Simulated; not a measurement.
## Nb2NOS MXene monolayer: dipole of the cell against applied field, fitted and tested on a withheld row

System: Nb2NOS MXene monolayer, 1 S, 2 Nb, 1 N and 1 O in the cell. Cell as run: a = 3.182, b = 3.182, c = 23.045 Å, angles 90.0, 90.0, 120.0°, 5 atoms. From the study “Nb2NOS MXene monolayer in a perpendicular field”.

Method: plane-wave DFT, PBE-D3(BJ), built-in PAW; response to a field along the normal, atoms held. The program's warnings: xc potential rough in thin density. There is no gap over 0.03 eV, with or without the field. The first relaxation ran with spin and lost its moment, and the later runs have none; other magnetic states were not tried. Spin-orbit coupling is left out.

Computed values, one withheld:

| applied field (V/Å) | dipole of the cell (e·Å) |
| --- | --- |
| -0.2 | -0.0660 |
| -0.1 | ? |
| 0 | -0.0028 |
| 0.1 | 0.0289 |
| 0.2 | 0.0605 |
| 0.35 | 0.1081 |

Q: What dipole of the cell should the row at applied field = -0.1 V/Å hold? Fit a suitable law to the other rows.

**Law.** In a weak field the induced dipole is proportional to the field, so the points should lie on a straight line whose intercept is the permanent dipole. In symbols, p = c0 + c1 F, with dipole of the cell in e·Å.

**Fit.** Least squares on 5 rows: the means are 0.09 for F and 0.02574 for the value; the sums about the means are Sxx = 0.172 and Sxy = 0.054442. So c1 = Sxy/Sxx = 0.316523 and c0 = 0.02574 − c1 × 0.09 = -0.0027471.

| applied field (V/Å) | computed | fit | computed − fit |
| --- | --- | --- | --- |
| -0.2 | -0.0660 | -0.06605 | 0.00005 |
| 0 | -0.0028 | -0.00275 | -0.00005 |
| 0.1 | 0.0289 | 0.02891 | -0.00001 |
| 0.2 | 0.0605 | 0.06056 | -0.00006 |
| 0.35 | 0.1081 | 0.10804 | 0.00006 |

The slope, 0.317 e Å²/V, is the response of the cell; times 14.40 eV Å it is a polarisability volume α of 4.56 Å³. Over the cell's area of 8.77 Å², 4πα/A = 6.53 Å, which in a slab model is d (1 − 1/ε).

**Prediction.** At applied field = -0.1 V/Å the law predicts -0.03440 e·Å. The computed value is -0.0344 e·Å, within one unit of its last digit of the prediction. The row lies between fitted rows, so this is an interpolation. The miss is of the size of the rounding of the printed values.

Wall times in the study that this comes from, which may hold more runs than are used here (PBE-D3(BJ), Nb2SNO, 5 atoms, k-mesh 18×18×1, cutoff 420 eV), all on 4 threads of AMD EPYC 9R45 (Zen 5), shared host:

| run | runs | wall time |
| --- | --- | --- |
| SCF, bands and DOS | 2 | 7.7 to 8.3 s each |
| SCF and bands | 4 | 3.4 s each |

[Hosts, paths, dates, database ids (printed as entryN), source tags and the programs' standing remarks are cut or masked in the printed files.]

[Maps of the electrostatic potential energy from the program leave out the sawtooth potential of an applied field or a dipole correction, so their vacuum need not be flat; planar profiles and work functions include it.]
